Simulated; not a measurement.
# The stack of H-CC-F chair under hBN, upper layer turned by 180° under a gate, part 3 of 3

How does the stack of H-CC-F chair under hBN, upper layer turned by 180° take up charge from its gate?

Plane-wave DFT, LDA, built-in PAW.

So far. Step 9 (Gated layer, added electrons -6×10¹³ per cm²): Against the uncharged case this takes -5.71 V.

### 10. The series together

This step: plane-wave DFT, LDA, built-in PAW; charging by gates.

The potential behind each gate is read from every run and counted from the uncharged case.

Voltage on the gate against the layer's Fermi level, from the uncharged case. Table of gate voltage by added electrons:

| added electrons (10¹³ per cm²) | gate voltage (V) |
| --- | --- |
| -6.00 | -5.71 |
| -2.00 | -2.47 |
| -0.50 | -1.21 |
| 0.00 | 0 |
| 0.50 | 1.08 |
| 2.00 | 1.95 |
| 6.00 | 4.10 |

Charge step over voltage step between neighbouring densities. The total capacitance by added electrons:

| added electrons (10¹³ per cm²) | total capacitance (µF/cm²) |
| --- | --- |
| -4.00 | 1.97 |
| -1.25 | 1.91 |
| -0.25 | 0.662 |
| 0.25 | 0.741 |
| 1.25 | 2.78 |
| 4.00 | 2.98 |

Work function of the face away from the gate. The work function of the far face by added electrons:

| added electrons (1e13 /cm²) | work function of the far face (eV) |
| --- | --- |
| -6.00 | 8.58 |
| -2.00 | 8.51 |
| -0.50 | 8.44 |
| 0.00 | 7.63 |
| 0.50 | 6.82 |
| 2.00 | 6.77 |
| 6.00 | 6.77 |

By hand: 10¹³ electrons per cm² are 0.001 e/Å², which by Gauss's law end a field of 0.181 V/Å. At 6×10¹³ holes per cm² the field towards a gate is 1.086 V/Å, which over the 4 Å from the outer atoms would drop 4.34 V; the run needs 5.71 V.

### 11. Varying the input

This step: plane-wave DFT, LDA, built-in PAW.

An input spoilt on purpose, to show how the run answers: it repeats the earlier run at 0.5 × 10¹³ added electrons per cm² with scf.occupations from method: fermi_dirac, width: 0.05 to method: gaussian, width: 1.0, and scf.max_iter set to 75.

input.yaml reads:

```yaml
crystal:
  lattice:
    - [2.5074300408, 0.0, 0.0]
    - [-1.2537150204, 2.1714981135, 0.0]
    - [0.0, 0.0, 41.1510833254]
  atoms:
    - { symbol: F, position: [0.6666666667, 0.3333333333, 0.4337674384] }
    - { symbol: C, position: [0.6666666667, 0.3333333333, 0.4667161356] }
    - { symbol: C, position: [0.3333333333, 0.6666666667, 0.4782333327] }
    - { symbol: H, position: [0.3333333333, 0.6666666667, 0.5052133077] }
    - { symbol: "N", position: [0.6666666667, 0.3333333333, 0.5662325616] }
    - { symbol: B, position: [0.0, 0.0, 0.5661768761] }
  periodic: [true, true, false]
  symmetry: { detect: true }
total_charge: -0.002722
kpoints:
  mp_grid: { grid: [48, 48, 1] }
hamiltonian:
  xc: lda
scf:
  occupations: { method: gaussian, width: 1.0 }
  convergence: { dr2_threshold: 1.0e-10 }
  max_iter: 75
output:
  forces: true
  eigenvalues: true
  write_potential: true
  write_density: true
  volumetric_format: npy
external_charges:
  - { charge: 0, barrier: 10, axis: 3, height: 25.801, sigma: 0.25 }
  - { charge: 0.002722, axis: 3, height: 27.301, sigma: 0.33 }
```

Run with:

```bash
$ dft run input.yaml --threads 4 --pin off --max-ram 6144MiB --backend cpu --events-out ev --progress --plain --runs-dir out
```

Numbers of over 12 decimals in the logs are rounded to 6 here.

What it wrote:

```text
band count auto-derived: 23 (N_el = 24.0; filled up to band 13; 19 by the electrons, moments and atoms)
[...]
Crystal: 6 atoms, lattice volume = 224.063 Å³
Basis set: ecut = 420 eV, 4379 PW (Γ)
Bands: 23, of which v1, the nominal top of the filled ones, is band 12 counted from 1 (11 counted from 0)
Symmetry: 6 space group operations
[...]
k-points: 217 of 2304 (time reversal used)
[...]
SCF iter   1: F=—  HF=-1824.216941 eV  |F-HF|=—  |Δ(HF+E_count)|=         —  Δρ=6.74e-2  dr2=9.06e0  ethr=3.10e-3  ⟨swp⟩=10.7  Hψ=45940  notcnv=0
[...]
SCF iter  12: F=-1820.911023 eV  HF=-1820.911023 eV  |F-HF|=2.16e-11  |Δ(HF+E_count)|=   2.02e-9  Δρ=1.16e-7  dr2=5.19e-11  ethr=1.00e-12  ⟨swp⟩=26.8  Hψ=64187  notcnv=0
SCF 1 converged in 12 iterations: F = -1820.911023 eV  dr2 = 5.19e-11
  Residual-converged pass: ⟨swp⟩=1.0  Hψ=5865  notcnv=0  max |occ|·‖R‖ = 7.1e-9 eV (tolerance 1.0e-8 eV)  dr2=5.19e-11  dr2_onsite=9.60e-13  max |Δocc| = 6.2e-13
[...]
SCF converged after 12 iterations
Free energy (F): -1820.911023 eV
[...]
Internal energy: -1820.876124 eV  (E = F + TS)
E sigma→0 (E₀):  -1820.893573 eV
Entropy (-TS):   -0.034899 eV (-5.817 meV/atom)
Fermi energy:    -4.996441 eV
[...]
--- Forces (eV/Å), atoms and charges each counted from 1 ---
  atom   1  F      0.00000000    -0.00000000    -0.02121675
  atom   2  C      0.00000000     0.00000000    -0.02231585
  atom   3  C      0.00000000    -0.00000000     0.05328217
  atom   4  H      0.00000000     0.00000000    -0.00710386
  atom   5  N      0.00000000    -0.00000000    -0.03158022
  atom   6  B      0.00000000     0.00000000    -0.02471219
  external charge   1     0.00000000     0.00000000     0.05324562
  external charge   2     0.00000000     0.00000000    -0.00012271
  max |Σ_I F_I| component, the external charges' with the atoms': 5.24e-4 eV/Å
--- Band table (eV; the first three rows and the last of 217) ---
  k-point 0: bands = [... 8 lower, -9.2238, -9.2238, -5.9930, -5.9930, -2.8612, -0.4164, 1.9042, 2.2145, ... 7 higher]
  k-point 1: bands = [... 8 lower, -9.2467, -9.2332, -6.0305, -6.0076, -2.8451, -0.4021, 1.8987, 2.2318, ... 7 higher]
  k-point 2: bands = [... 8 lower, -9.3153, -9.2614, -6.1398, -6.0505, -2.7978, -0.3608, 1.8823, 2.2784, ... 7 higher]
  k-point 216: bands = [... 8 lower, -12.1195, -9.7410, -8.6503, -8.3019, -3.8107, 2.1247, 2.1736, 2.6986, ... 7 higher]
```

It took 50 s on 4 threads of Arm Neoverse V2, shared host; peak memory 1.2 GiB; 3.3 min of CPU time.

| quantity | this run | earlier run | difference |
| --- | --- | --- | --- |
| potential beyond the upper barrier and gate, less the barrier, from the Fermi level (eV) | 2.478 | 1.375 | 1.1 |

It moves by +1.1 eV.

The fault (a smearing of electronvolts) shows in the results, which are not taken further.

### 12. Varying the input: scf.mixing.preconditioner = "resta"

Another changed input: it repeats the earlier run at 0.5 × 10¹³ added electrons per cm² with scf.mixing.preconditioner to resta.

input.yaml: that of step 11 with these lines changed.

```diff
@@ -20,5 +20,5 @@
 scf:
-  occupations: { method: gaussian, width: 1.0 }
+  occupations: { method: fermi_dirac, width: 0.05 }
   convergence: { dr2_threshold: 1.0e-10 }
-  max_iter: 75
+  mixing: { preconditioner: resta }
 output:
```

What it wrote:

```text
[...]
Crystal: 6 atoms, lattice volume = 224.063 Å³
Basis set: ecut = 420 eV, 4379 PW (Γ)
Bands: 19, of which v1, the nominal top of the filled ones, is band 12 counted from 1 (11 counted from 0)
Symmetry: 6 space group operations
[...]
k-points: 217 of 2304 (time reversal used)
[...]
SCF iter   1: F=—  HF=-1824.212584 eV  |F-HF|=—  |Δ(HF+E_count)|=         —  Δρ=6.74e-2  dr2=9.06e0  ethr=3.10e-3  ⟨swp⟩=14.7  Hψ=43564  notcnv=0  defer=1
[...]
SCF iter  12: F=-1820.900946 eV  HF=-1820.900946 eV  |F-HF|=4.43e-11  |Δ(HF+E_count)|=  5.57e-11  Δρ=9.47e-8  dr2=1.70e-11  ethr=1.00e-12  ⟨swp⟩=26.1  Hψ=43829  notcnv=0
SCF 1 converged in 12 iterations: F = -1820.900946 eV  dr2 = 1.70e-11
[...]
SCF converged after 12 iterations
Free energy (F): -1820.900946 eV
[...]
Internal energy: -1820.900292 eV  (E = F + TS)
E sigma→0 (E₀):  -1820.900619 eV
Entropy (-TS):   -0.000653 eV (-0.109 meV/atom)
Fermi energy:    -4.096585 eV
[...]
--- Forces (eV/Å), atoms and charges each counted from 1 ---
  atom   1  F     -0.00000000    -0.00000000    -0.00150659
  atom   2  C      0.00000000     0.00000000     0.00026930
  atom   3  C      0.00000000    -0.00000000    -0.00013373
  atom   4  H     -0.00000000     0.00000000     0.00032541
  atom   5  N      0.00000000    -0.00000000     0.00434548
  atom   6  B     -0.00000000     0.00000000    -0.05703434
  external charge   1     0.00000000     0.00000000     0.05332976
  external charge   2     0.00000000     0.00000000    -0.00012271
  max |Σ_I F_I| component, the external charges' with the atoms': 5.27e-4 eV/Å
--- Band table (eV; the first three rows and the last of 217) ---
  k-point 0: bands = [... 8 lower, -9.0261, -9.0261, -5.8070, -5.8070, -2.8760, -0.5077, 1.9834, 2.3907, ... 3 higher]
  k-point 1: bands = [... 8 lower, -9.0495, -9.0356, -5.8444, -5.8215, -2.8601, -0.4939, 1.9814, 2.4054, ... 3 higher]
  k-point 2: bands = [... 8 lower, -9.1195, -9.0640, -5.9533, -5.8642, -2.8135, -0.4540, 1.9731, 2.4465, ... 3 higher]
  k-point 216: bands = [... 8 lower, -11.9629, -9.5418, -8.4778, -8.4676, -3.9833, 2.2616, 2.2651, 2.6610, ... 3 higher]
```

It took 44 s on 4 threads; peak memory 1.1 GiB.

This step gave:

- energy at zero smearing: -1820.9006 eV
- potential beyond the upper barrier and gate, less the barrier, from the Fermi level: 1.375 eV

Force by atom:

| atom | x (eV/Å) | y (eV/Å) | z (eV/Å) | size |
| --- | --- | --- | --- | --- |
| F1 | 0.0000 | 0.0000 | -0.0015 | 0.0015 |
| C2 | 0.0000 | 0.0000 | 0.0003 | 0.0003 |
| C3 | 0.0000 | 0.0000 | -0.0001 | 0.0001 |
| H4 | 0.0000 | 0.0000 | 0.0003 | 0.0003 |
| N5 | 0.0000 | 0.0000 | 0.0043 | 0.0043 |
| B6 | 0.0000 | 0.0000 | -0.0570 | 0.0570 |

| quantity | this run | earlier run | difference |
| --- | --- | --- | --- |
| potential beyond the upper barrier and gate, less the barrier, from the Fermi level (eV) | 1.375 | 1.375 | 0 |

Nothing in the table moves by 0.01 in its unit. The run took 12 SCF cycles against 16.

### 13. What came out

- gap with uncharged gates: 1.83 eV
- gate voltage at 6×10¹³ holes per cm²: -5.71 V
- gate voltage at 6×10¹³ electrons per cm²: +4.10 V
- total capacitance near 4×10¹³ holes per cm²: 1.97 µF/cm²

What this shows: Putting 6×10¹³ holes per cm² on the layer takes -5.71 V on the gate; how far the Fermi level moves against the bands is taken for single layers without spin and with an even electron count alone. Between the first holes and the first electrons the voltage runs over 2.29 V: the drop across the plates for that charge, plus the way of the Fermi level through the region of the 1.83 eV gap. The zero of the voltage lies where the smearing puts the uncharged Fermi level. Plates 4 Å apart would give 2.21 µF/cm² in vacuum; the computed total runs from 0.66 to 2.98 µF/cm². A value over that of the plates means that the screening charge has its centre outside the outer atoms; a low density of states works the other way. Few carriers sample few k-points, so the slopes at the lowest densities depend on the mesh and on the temperature. The gates are charged sheets behind model barriers, not atoms.

[Logs are printed without paths, hosts, clocks, repeated set-up lines and the standing remarks that a program may print on its own settings, such as how far it seeks lower states.]

[Hosts, paths, dates, database ids (printed as entryN), source tags and the programs' standing remarks are cut or masked in the printed files.]

[Maps of the electrostatic potential energy from the program leave out the sawtooth potential of an applied field or a dipole correction, so their vacuum need not be flat; planar profiles and work functions include it.]
